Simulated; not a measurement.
# Calculated records

**CuRu3N (Ru3CuN antiperovskite): lattice stability ahead of a resistivity run**

The structure is cubic, space group Pm-3m (No. 221). Conventional cell: a = 3.981 Å, b = 3.981 Å, c = 3.981 Å, α = 90.00°, β = 90.00°, γ = 90.00°. Nearest to Cu lie 12 Ru at 2.82 Å. Ru has 2 N at 1.99 Å nearest. N has 6 Ru at 1.99 Å nearest. Farther neighbours and most contacts between anions are not listed.

```
Cu Ru N
1.0
     3.98131    0.00000    0.00000
     0.00000    3.98131    0.00000
     0.00000    0.00000    3.98131
Cu Ru N
1 3 1
Direct
  0.00000 0.00000 0.00000
  0.50000 0.50000 0.00000
  0.50000 0.00000 0.50000
  0.00000 0.50000 0.50000
  0.50000 0.50000 0.50000
```

```
method                                              : DFT PBE, scalar-relativistic, plane waves, PAW
program                                             : unnamed code
settings of one run                                 : cutoff 420 eV, 6×6×6 k-mesh, Methfessel-Paxton occupations, smearing width 0.2 eV, 2×2×2 q-mesh
cost                                                : 6 runs, 5.5 min in all on 4 threads of Arm Neoverse V2, shared host (the runs of this entry)
notes                                               : The structure was built from a prototype and need not be the compound’s stable phase. The program’s warnings: vibrations at or below zero. The structure is a hand-built model. The structure was built by hand as an ordered model, and its stability against other phases was not tested.
phonon run of the rows without a label of their own : PBE, q 2×2×2, k 6×6×6
softest mode on the q mesh                          : -186 cm⁻¹ at q = (0.5, 0, 0)
highest frequency, solved or plainly interpolated   : 711 cm⁻¹
```

The lattice is dynamically unstable at this level: a mode at q = (0.5, 0, 0) is imaginary, 186i cm⁻¹, so no harmonic coupling constant or resistivity is defined for this structure. These meshes are coarse, and single modes of a metal can move by tens of cm⁻¹ with the k mesh. The phonon runs are not spin-polarised.

[Logs are printed without paths, hosts, clocks, repeated set-up lines and the standing remarks that a program may print on its own settings, such as how far it seeks lower states.]

[Hosts, paths, dates, database ids (printed as entryN), source tags and the programs' standing remarks are cut or masked in the printed files.]
